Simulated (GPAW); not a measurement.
## Work function of alpha-Ga2S3 ferroelectric layer monolayer at several levels

Aim: the work function of both faces of alpha-Ga2S3 ferroelectric layer monolayer, and its spread over functionals and bases. Where a layer proves gapped, the work function hangs on where the smearing puts the Fermi level, and the band edges take its place.

Method: GPAW, PAW setups; layer in a repeated cell with vacuum, relaxation of atoms and in-plane cell, in the first sound run; inputs show where later runs differ, in GPAW 26.7.0.

## (1) Starting point

The cell holds 5 atoms: 3 S and 2 Ga. Cell: a = 3.650 Å, b = 3.650 Å, c = 20.204 Å, α = 90.0°, β = 90.0°, γ = 120.0°. Vacuum lies along c.

## (2) Relaxation

Forces are removed first; all later runs use this geometry.

Contents of run.py:

```python
import json
import numpy as np
from ase import Atoms
from ase.filters import FrechetCellFilter
from ase.optimize import BFGS
from gpaw import GPAW, PW

slab = Atoms(
    ['S', 'Ga', 'S', 'Ga', 'S'],
    positions=[
        [0.00000, 0.00000, 7.00000],
        [-0.00000, 2.10733, 8.12750],
        [-0.00000, 2.10733, 10.39750],
        [1.82500, 1.05366, 11.95429],
        [0.00000, 0.00000, 13.20429]],
    cell=[[3.65, 0.0, 0.0], [-1.825, 3.16099, 0.0], [0.0, 0.0, 20.2043]],
    pbc=[True, True, True])

slab.calc = GPAW(mode=PW(600), xc='PBE', kpts={'size': (9, 9, 1), 'gamma': True},
                 occupations={'name': 'fermi-dirac', 'width': 0.05}, nbands='200%',
                 convergence={'density': 1e-05}, maxiter=200,
                 symmetry={'tolerance': 1e-3}, txt='slab.txt')
result = {}
# The in-plane cell is free; stress needs a cell that repeats along all three vectors
path = []
opt = BFGS(FrechetCellFilter(slab, mask=[1, 1, 0, 0, 0, 1]), maxstep=0.2)
opt.attach(lambda: path.append((slab.get_potential_energy(), slab.positions.tolist(), slab.get_forces().tolist())))
result['relaxed'] = bool(opt.run(fmax=0.02, steps=45))
result['path'] = path
result['cell'] = slab.cell.tolist()
print('in-plane lattice', slab.cell.cellpar().round(4)[[0, 1, 5]])
energy = slab.get_potential_energy()
fermi = slab.calc.get_fermi_level()
v = slab.calc.get_electrostatic_potential().mean((0, 1)) - fermi
n = slab.calc.get_pseudo_density().mean((0, 1))
L = slab.cell[2, 2]
z = np.arange(len(v)) * L / len(v)
low, high = slab.positions[:, 2].min(), slab.positions[:, 2].max()
below, above = np.interp([low - 4.8, high + 4.8], z, v)
slopes = [np.interp(x, z, np.gradient(v, z)) for x in (low - 4.8, high + 4.8)]
eps = np.array([[slab.calc.get_eigenvalues(k, s) for k in range(len(slab.calc.get_ibz_k_points()))]
                for s in range(slab.calc.get_number_of_spins())]) - fermi
top, bottom = eps[eps < 0].max(), eps[eps > 0].min()
dipole = slab.get_dipole_moment()[2]
print(f'energy {energy:.4f} eV, Fermi level {fermi:.4f} eV, dipole {dipole:.5f} e A')
print(f'potential 4.8 A off the faces, from the Fermi level: lower {below:.4f} eV, upper {above:.4f} eV')
print(f'slope of the potential there: lower {slopes[0]:.5f}, upper {slopes[1]:.5f} eV/A')
print(f'nearest levels on the mesh: {top:.4f} and {bottom:.4f} eV')
print('magnetic moment', round(slab.get_magnetic_moment(), 3))
result.update(energy=energy, fermi=fermi, dipole=dipole, below=below, above=above, slopes=slopes, edges=[top, bottom],
              z=z.tolist(), v=v.tolist(), n=n.tolist(), positions=slab.positions.tolist(),
              forces=slab.get_forces(apply_constraint=False).tolist(), moments=slab.get_magnetic_moments().tolist())
json.dump(result, open('result.json', 'w'))
```

Run with:

```console
$ OMP_NUM_THREADS=1 OPENBLAS_NUM_THREADS=1 python run.py
```

What it wrote:

```text
Step          Energy          fmax
BFGS:    0      -21.048632        0.887251
BFGS:    1      -21.067332        0.718992
BFGS:    2      -21.097750        0.286662
BFGS:    3      -21.100322        0.280227
BFGS:    4      -21.112863        0.251181
BFGS:    5      -21.114676        0.186655
BFGS:    6      -21.116921        0.066932
BFGS:    7      -21.117085        0.063106
BFGS:    8      -21.118258        0.040212
BFGS:    9      -21.118336        0.020461
BFGS:   10      -21.118349        0.009851
in-plane lattice [  3.6544   3.6544 120.    ]
energy -21.1183 eV, Fermi level -0.6933 eV, dipole -0.14985 e A
potential 4.8 A off the faces, from the Fermi level: lower 5.0243 eV, upper 5.5587 eV
slope of the potential there: lower -0.11578, upper -0.11584 eV/A
nearest levels on the mesh: -0.8808 and 0.7598 eV
magnetic moment 0.0
```

Wall time 5.6 min (1 thread of INTEL XEON PLATINUM 8581C at 2.10GHz (Emerald Rapids), shared host); peak memory 0.35 GiB.

This step gave:

| Quantity | Value |
| --- | --- |
| dipole along the normal | -0.1499 e·Å |
| levels nearest the Fermi level on the mesh | -0.8808, 0.7598 eV from the Fermi level |

The electrostatic potential energy of an electron (without an applied field's), less the Fermi level, planar mean by z:

| z (Å) | electrostatic potential energy of an electron (without an applied field's), less the Fermi level, planar mean (eV) |
| --- | --- |
| 0.0 | 5.29 |
| 0.5 | 5.23 |
| 1.0 | 5.17 |
| 1.5 | 5.12 |
| 2.0 | 5.06 |
| 2.5 | 5.00 |
| 3.0 | 4.94 |
| 3.5 | 4.88 |
| 4.0 | 4.82 |
| 4.5 | 4.76 |
| 5.0 | 4.65 |
| 5.5 | 4.38 |
| 6.0 | 3.26 |
| 6.5 | -1.59 |
| 7.0 | -14.4 |
| 7.5 | -10.6 |
| 8.0 | -11.0 |
| 8.5 | -7.12 |
| 9.0 | 0.0930 |
| 9.5 | 1.73 |
| 10.0 | -4.57 |
| 10.5 | -12.1 |
| 11.0 | -3.04 |
| 11.5 | -5.21 |
| 12.0 | -9.84 |
| 12.5 | -6.93 |
| 13.0 | -13.5 |
| 13.5 | -4.13 |
| 14.0 | 3.60 |
| 14.5 | 5.44 |
| 15.0 | 5.78 |
| 15.5 | 5.81 |
| 16.0 | 5.77 |
| 16.5 | 5.72 |
| 17.0 | 5.66 |
| 17.5 | 5.60 |
| 18.0 | 5.55 |
| 18.5 | 5.49 |
| 19.0 | 5.43 |
| 19.5 | 5.37 |
| 20.0 | 5.31 |

The pseudo valence density, planar mean by z:

| z (Å) | pseudo valence density, planar mean (e/Å³) |
| --- | --- |
| 3.5 | 2.9e-5 |
| 4.0 | 1.4e-4 |
| 4.5 | 6.6e-4 |
| 5.0 | 0.00319 |
| 5.5 | 0.0155 |
| 6.0 | 0.0730 |
| 6.5 | 0.247 |
| 7.0 | 0.331 |
| 7.5 | 0.434 |
| 8.0 | 0.158 |
| 8.5 | 0.119 |
| 9.0 | 0.131 |
| 9.5 | 0.168 |
| 10.0 | 0.309 |
| 10.5 | 0.333 |
| 11.0 | 0.323 |
| 11.5 | 0.199 |
| 12.0 | 0.0847 |
| 12.5 | 0.392 |
| 13.0 | 0.353 |
| 13.5 | 0.309 |
| 14.0 | 0.121 |
| 14.5 | 0.0275 |
| 15.0 | 0.00578 |
| 15.5 | 0.00123 |
| 16.0 | 2.7e-4 |
| 16.5 | 5.9e-5 |
| 17.0 | 1.3e-5 |

The relaxation lowered the energy of the cell by 0.0697 eV (energies extrapolated to zero smearing; the optimiser's log prints free energies). The largest force left on a free atom is 0.0099 eV/Å.

## (3) The slab's potential

With the geometry fixed, the planar mean of the potential gives the vacuum level on each side.

This step: GPAW, PAW setups; slab in vacuum (GPAW 26.7.0).

The cell differs from the one that the last finished run ended in (c 20.204 → 19.990 Å).

Changes to run.py since step 2:

```diff
@@ -3,4 +3,2 @@
 from ase import Atoms
-from ase.filters import FrechetCellFilter
-from ase.optimize import BFGS
 from gpaw import GPAW, PW
@@ -10,23 +8,16 @@
     positions=[
-        [0.00000, 0.00000, 7.00000],
-        [-0.00000, 2.10733, 8.12750],
-        [-0.00000, 2.10733, 10.39750],
-        [1.82500, 1.05366, 11.95429],
-        [0.00000, 0.00000, 13.20429]],
-    cell=[[3.65, 0.0, 0.0], [-1.825, 3.16099, 0.0], [0.0, 0.0, 20.2043]],
-    pbc=[True, True, True])
+        [-0.00000, 0.00000, 7.00000],
+        [-0.00000, 2.10989, 8.06498],
+        [-0.00000, 2.10989, 10.30453],
+        [1.82722, 1.05494, 11.83906],
+        [-0.00000, 0.00000, 12.98972]],
+    cell=[[3.65444, -0.0, 0.0], [-1.82722, 3.16484, 0.0], [0.0, 0.0, 19.9897]],
+    pbc=[True, True, False])
 
-slab.calc = GPAW(mode=PW(600), xc='PBE', kpts={'size': (9, 9, 1), 'gamma': True},
+slab.calc = GPAW(mode=PW(400), xc='PBE', kpts={'size': (9, 9, 1), 'gamma': True},
                  occupations={'name': 'fermi-dirac', 'width': 0.05}, nbands='200%',
                  convergence={'density': 1e-05}, maxiter=200,
+                 poissonsolver={'dipolelayer': 'xy'},
                  symmetry={'tolerance': 1e-3}, txt='slab.txt')
 result = {}
-# The in-plane cell is free; stress needs a cell that repeats along all three vectors
-path = []
-opt = BFGS(FrechetCellFilter(slab, mask=[1, 1, 0, 0, 0, 1]), maxstep=0.2)
-opt.attach(lambda: path.append((slab.get_potential_energy(), slab.positions.tolist(), slab.get_forces().tolist())))
-result['relaxed'] = bool(opt.run(fmax=0.02, steps=45))
-result['path'] = path
-result['cell'] = slab.cell.tolist()
-print('in-plane lattice', slab.cell.cellpar().round(4)[[0, 1, 5]])
 energy = slab.get_potential_energy()
```

What it wrote:

```text
energy -21.0796 eV, Fermi level -0.6464 eV, dipole -0.09425 e A
potential 4.8 A off the faces, from the Fermi level: lower 4.5581 eV, upper 6.0290 eV
slope of the potential there: lower -0.00003, upper -0.00007 eV/A
nearest levels on the mesh: -0.8633 and 0.7419 eV
magnetic moment 0.0
```

Run time: 23 s. Hardware: 1 thread; peak memory 0.2 GiB.

This step gave:

* dipole along the normal: -0.09425 e·Å
* levels nearest the Fermi level on the mesh: -0.8633, 0.7419 eV from the Fermi level
* upper work function: 6.029 eV
* lower work function: 4.558 eV
* upper ionisation energy: 6.892 eV

The electrostatic potential energy of an electron (without an applied field's), less the Fermi level, planar mean by z:

| z (Å) | electrostatic potential energy of an electron (without an applied field's), less the Fermi level, planar mean (eV) |
| --- | --- |
| 0.0 | 5.29 |
| 0.5 | 4.56 |
| 1.0 | 4.56 |
| 1.5 | 4.56 |
| 2.0 | 4.56 |
| 2.5 | 4.56 |
| 3.0 | 4.56 |
| 3.5 | 4.56 |
| 4.0 | 4.55 |
| 4.5 | 4.54 |
| 5.0 | 4.48 |
| 5.5 | 4.17 |
| 6.0 | 2.71 |
| 6.5 | -3.60 |
| 7.0 | -15.5 |
| 7.5 | -9.77 |
| 8.0 | -11.2 |
| 8.5 | -5.43 |
| 9.0 | 0.844 |
| 9.5 | 1.27 |
| 10.0 | -7.02 |
| 10.5 | -10.3 |
| 11.0 | -2.55 |
| 11.5 | -6.57 |
| 12.0 | -9.36 |
| 12.5 | -7.32 |
| 13.0 | -13.7 |
| 13.5 | -1.80 |
| 14.0 | 4.26 |
| 14.5 | 5.66 |
| 15.0 | 5.95 |
| 15.5 | 6.01 |
| 16.0 | 6.03 |
| 16.5 | 6.03 |
| 17.0 | 6.03 |
| 17.5 | 6.03 |
| 18.0 | 6.03 |
| 18.5 | 6.03 |
| 19.0 | 6.03 |
| 19.5 | 6.03 |

The pseudo valence density, planar mean oscillates, so the rows of the table below give means over windows of 1 Å about each position, cut where the curve ends. Its maxima inside the range that stand out by 2 % of the span (Å: e/Å³): 7.3: 0.434, 8.5: 0.150, 10.0: 0.328, 10.6: 0.375, 12.5: 0.421. Its minima: 8.1: 0.0533, 9.0: 0.126, 10.2: 0.316, 11.9: 0.0637.

Pseudo valence density, planar mean against z; means over each step:

| z (Å) | pseudo valence density, planar mean (e/Å³) |
| --- | --- |
| 3 | 1.4e-5 |
| 4 | 3.1e-4 |
| 5 | 0.00691 |
| 6 | 0.119 |
| 7 | 0.363 |
| 8 | 0.181 |
| 9 | 0.144 |
| 10 | 0.295 |
| 11 | 0.289 |
| 12 | 0.201 |
| 13 | 0.352 |
| 14 | 0.115 |
| 15 | 0.00659 |
| 16 | 2.9e-4 |
| 17 | 1.3e-5 |

The layer is gapped, so the Fermi level lies somewhere inside the gap, set by smearing and numerics, and these work functions are no property of the material; the band edges below the vacuum level are. The potential is flat to 7.1e-5 eV/Å where it is read, so the vacuum is wide enough.

## (4) Self-consistent run: xc = "revPBE"

The same geometry under revPBE, to see how far the functional moves the levels against the vacuum.

Changes to run.py since step 3:

```diff
@@ -16,3 +16,3 @@
 
-slab.calc = GPAW(mode=PW(400), xc='PBE', kpts={'size': (9, 9, 1), 'gamma': True},
+slab.calc = GPAW(mode=PW(400), xc='revPBE', kpts={'size': (9, 9, 1), 'gamma': True},
                  occupations={'name': 'fermi-dirac', 'width': 0.05}, nbands='200%',
```

What it wrote:

```text
energy -19.7225 eV, Fermi level -0.5394 eV, dipole -0.09590 e A
potential 4.8 A off the faces, from the Fermi level: lower 4.4361 eV, upper 5.9328 eV
slope of the potential there: lower -0.00003, upper -0.00007 eV/A
nearest levels on the mesh: -0.8989 and 0.7788 eV
magnetic moment 0.0
```

Elapsed: 23 s, on 1 thread; peak memory 0.2 GiB.

This step gave:

```
dipole along the normal                    : -0.09590 e·Å
levels nearest the Fermi level on the mesh : -0.8989, 0.7788 eV from the Fermi level
upper work function                        : 5.933 eV
lower work function                        : 4.436 eV
upper ionisation energy                    : 6.832 eV
```

The electrostatic potential energy of an electron (without an applied field's), less the Fermi level, planar mean by z:

| z (Å) | electrostatic potential energy of an electron (without an applied field's), less the Fermi level, planar mean (eV) |
| --- | --- |
| 0.0 | 5.18 |
| 0.5 | 4.44 |
| 1.0 | 4.44 |
| 1.5 | 4.44 |
| 2.0 | 4.44 |
| 2.5 | 4.44 |
| 3.0 | 4.44 |
| 3.5 | 4.44 |
| 4.0 | 4.43 |
| 4.5 | 4.42 |
| 5.0 | 4.35 |
| 5.5 | 4.05 |
| 6.0 | 2.60 |
| 6.5 | -3.70 |
| 7.0 | -15.6 |
| 7.5 | -9.89 |
| 8.0 | -11.4 |
| 8.5 | -5.58 |
| 9.0 | 0.706 |
| 9.5 | 1.16 |
| 10.0 | -7.11 |
| 10.5 | -10.4 |
| 11.0 | -2.65 |
| 11.5 | -6.68 |
| 12.0 | -9.46 |
| 12.5 | -7.41 |
| 13.0 | -13.8 |
| 13.5 | -1.87 |
| 14.0 | 4.18 |
| 14.5 | 5.57 |
| 15.0 | 5.86 |
| 15.5 | 5.92 |
| 16.0 | 5.93 |
| 16.5 | 5.93 |
| 17.0 | 5.93 |
| 17.5 | 5.93 |
| 18.0 | 5.93 |
| 18.5 | 5.93 |
| 19.0 | 5.93 |
| 19.5 | 5.93 |

Pseudo valence density, planar mean against z:

| z (Å) | pseudo valence density, planar mean (e/Å³) |
| --- | --- |
| 3.0 | 1.0e-5 |
| 3.5 | 4.5e-5 |
| 4.0 | 2.1e-4 |
| 4.5 | 9.5e-4 |
| 5.0 | 0.00425 |
| 5.5 | 0.0217 |
| 6.0 | 0.0969 |
| 6.5 | 0.284 |
| 7.0 | 0.347 |
| 7.5 | 0.424 |
| 8.0 | 0.106 |
| 8.5 | 0.140 |
| 9.0 | 0.126 |
| 9.5 | 0.193 |
| 10.0 | 0.328 |
| 10.5 | 0.351 |
| 11.0 | 0.298 |
| 11.5 | 0.161 |
| 12.0 | 0.143 |
| 12.5 | 0.421 |
| 13.0 | 0.335 |
| 13.5 | 0.277 |
| 14.0 | 0.0933 |
| 14.5 | 0.0207 |
| 15.0 | 0.00408 |
| 15.5 | 9.1e-4 |
| 16.0 | 1.9e-4 |
| 16.5 | 4.2e-5 |

Force by atom:

| atom | x (eV/Å) | y (eV/Å) | z (eV/Å) | size |
| --- | --- | --- | --- | --- |
| S1 | 0.000 | 0.000 | -0.130 | 0.130 |
| Ga2 | 0.000 | 0.000 | 0.027 | 0.027 |
| S3 | 0.000 | 0.000 | -0.047 | 0.047 |
| Ga4 | 0.000 | 0.000 | 0.040 | 0.040 |
| S5 | 0.000 | 0.000 | 0.110 | 0.110 |

The highest filled level lies 0.899 eV under the Fermi level, so the ionisation energy from the upper face is 5.933 + 0.899 = 6.832 eV, against 6.892 eV in the base run.

## (5) Self-consistent run: xc = "vdW-DF2"

The same geometry under vdW-DF2, to see how far the functional moves the levels against the vacuum (the van der Waals functionals take revPBE setups).

Changes to run.py since step 4:

```diff
@@ -16,3 +16,3 @@
 
-slab.calc = GPAW(mode=PW(400), xc='revPBE', kpts={'size': (9, 9, 1), 'gamma': True},
+slab.calc = GPAW(mode=PW(400), xc='vdW-DF2', kpts={'size': (9, 9, 1), 'gamma': True},
                  occupations={'name': 'fermi-dirac', 'width': 0.05}, nbands='200%',
```

What it wrote:

```text
energy -223.7062 eV, Fermi level -0.9270 eV, dipole -0.09216 e A
potential 4.8 A off the faces, from the Fermi level: lower 4.9970 eV, upper 6.4351 eV
slope of the potential there: lower -0.00008, upper -0.00002 eV/A
nearest levels on the mesh: -0.8435 and 0.7222 eV
magnetic moment 0.0
```

Wall time 37 s (1 thread); peak memory 0.36 GiB.

This step gave:

- dipole along the normal: -0.09216 e·Å
- levels nearest the Fermi level on the mesh: -0.8435, 0.7222 eV from the Fermi level
- upper work function: 6.435 eV
- lower work function: 4.997 eV
- upper ionisation energy: 7.279 eV

The highest filled level lies 0.844 eV under the Fermi level, so the ionisation energy from the upper face is 6.435 + 0.844 = 7.279 eV, against 6.892 eV in the base run.

## (6) OptPBE vdW: xc = "optPBE-vdW"

The same geometry under optPBE-vdW, to see how far the functional moves the levels against the vacuum (the van der Waals functionals take revPBE setups).

Changes to run.py since step 5:

```diff
@@ -16,3 +16,3 @@
 
-slab.calc = GPAW(mode=PW(400), xc='vdW-DF2', kpts={'size': (9, 9, 1), 'gamma': True},
+slab.calc = GPAW(mode=PW(400), xc='optPBE-vdW', kpts={'size': (9, 9, 1), 'gamma': True},
                  occupations={'name': 'fermi-dirac', 'width': 0.05}, nbands='200%',
```

What it wrote:

```text
energy -60.2871 eV, Fermi level -0.7891 eV, dipole -0.09503 e A
potential 4.8 A off the faces, from the Fermi level: lower 4.7765 eV, upper 6.2596 eV
slope of the potential there: lower -0.00005, upper -0.00005 eV/A
nearest levels on the mesh: -0.8779 and 0.7587 eV
magnetic moment 0.0
```

Wall time 37 s (1 thread); peak memory 0.36 GiB.

This step gave:

| Property | Result |
| --- | --- |
| dipole along the normal | -0.09503 e·Å |
| levels nearest the Fermi level on the mesh | -0.8779, 0.7587 eV from the Fermi level |
| upper work function | 6.260 eV |
| lower work function | 4.777 eV |
| upper ionisation energy | 7.138 eV |

Table of electrostatic potential energy of an electron (without an applied field's), less the Fermi level, planar mean by z:

| z (Å) | electrostatic potential energy of an electron (without an applied field's), less the Fermi level, planar mean (eV) |
| --- | --- |
| 0.0 | 5.52 |
| 0.5 | 4.78 |
| 1.0 | 4.78 |
| 1.5 | 4.78 |
| 2.0 | 4.78 |
| 2.5 | 4.78 |
| 3.0 | 4.78 |
| 3.5 | 4.78 |
| 4.0 | 4.77 |
| 4.5 | 4.75 |
| 5.0 | 4.68 |
| 5.5 | 4.35 |
| 6.0 | 2.84 |
| 6.5 | -3.52 |
| 7.0 | -15.5 |
| 7.5 | -9.73 |
| 8.0 | -11.2 |
| 8.5 | -5.44 |
| 9.0 | 0.829 |
| 9.5 | 1.29 |
| 10.0 | -6.97 |
| 10.5 | -10.3 |
| 11.0 | -2.55 |
| 11.5 | -6.60 |
| 12.0 | -9.37 |
| 12.5 | -7.28 |
| 13.0 | -13.6 |
| 13.5 | -1.70 |
| 14.0 | 4.40 |
| 14.5 | 5.85 |
| 15.0 | 6.17 |
| 15.5 | 6.24 |
| 16.0 | 6.25 |
| 16.5 | 6.26 |
| 17.0 | 6.26 |
| 17.5 | 6.26 |
| 18.0 | 6.26 |
| 18.5 | 6.26 |
| 19.0 | 6.26 |
| 19.5 | 6.26 |

The highest filled level lies 0.878 eV under the Fermi level, so the ionisation energy from the upper face is 6.260 + 0.878 = 7.138 eV, against 6.892 eV in the base run.

## (7) Self-consistent run: xc = "RPBE"

The same geometry under RPBE, to see how far the functional moves the levels against the vacuum.

Changes to run.py since step 6:

```diff
@@ -16,3 +16,3 @@
 
-slab.calc = GPAW(mode=PW(400), xc='optPBE-vdW', kpts={'size': (9, 9, 1), 'gamma': True},
+slab.calc = GPAW(mode=PW(400), xc='RPBE', kpts={'size': (9, 9, 1), 'gamma': True},
                  occupations={'name': 'fermi-dirac', 'width': 0.05}, nbands='200%',
```

What it wrote:

```text
energy -19.5293 eV, Fermi level -0.5274 eV, dipole -0.09643 e A
potential 4.8 A off the faces, from the Fermi level: lower 4.4350 eV, upper 5.9400 eV
slope of the potential there: lower -0.00003, upper -0.00007 eV/A
nearest levels on the mesh: -0.9068 and 0.7877 eV
magnetic moment 0.0
```

The job ended after 24 s (1 thread; peak memory 0.2 GiB).

Numbers from this step:

* dipole along the normal: -0.09643 e·Å
* levels nearest the Fermi level on the mesh: -0.9068, 0.7877 eV from the Fermi level
* upper work function: 5.940 eV
* lower work function: 4.435 eV
* upper ionisation energy: 6.847 eV

The highest filled level lies 0.907 eV under the Fermi level, so the ionisation energy from the upper face is 5.940 + 0.907 = 6.847 eV, against 6.892 eV in the base run.

## (8) Self-consistent run: xc = "LDA"

The same geometry under LDA, to see how far the functional moves the levels against the vacuum.

Changes to run.py since step 7:

```diff
@@ -16,3 +16,3 @@
 
-slab.calc = GPAW(mode=PW(400), xc='RPBE', kpts={'size': (9, 9, 1), 'gamma': True},
+slab.calc = GPAW(mode=PW(400), xc='LDA', kpts={'size': (9, 9, 1), 'gamma': True},
                  occupations={'name': 'fermi-dirac', 'width': 0.05}, nbands='200%',
```

What it wrote:

```text
energy -24.0761 eV, Fermi level -0.9261 eV, dipole -0.09026 e A
potential 4.8 A off the faces, from the Fermi level: lower 4.8433 eV, upper 6.2516 eV
slope of the potential there: lower -0.00002, upper -0.00007 eV/A
nearest levels on the mesh: -0.7776 and 0.6568 eV
magnetic moment 0.0
```

It took 21 s on 1 thread; peak memory 0.19 GiB.

This step gave:

```yaml
dipole_along_the_normal: -0.09026 e·Å
levels_nearest_the_fermi_level_on_the_mesh: -0.7776, 0.6568 eV from the Fermi level
upper_work_function: 6.252 eV
lower_work_function: 4.843 eV
upper_ionisation_energy: 7.029 eV
```

The highest filled level lies 0.778 eV under the Fermi level, so the ionisation energy from the upper face is 6.252 + 0.778 = 7.029 eV, against 6.892 eV in the base run.

(Continued in part 2 of 2.)

[Logs are printed without paths, hosts, clocks, repeated set-up lines and the standing remarks that a program may print on its own settings, such as how far it seeks lower states.]

[Hosts, paths, dates, database ids (printed as entryN), source tags and the programs' standing remarks are cut or masked in the printed files.]
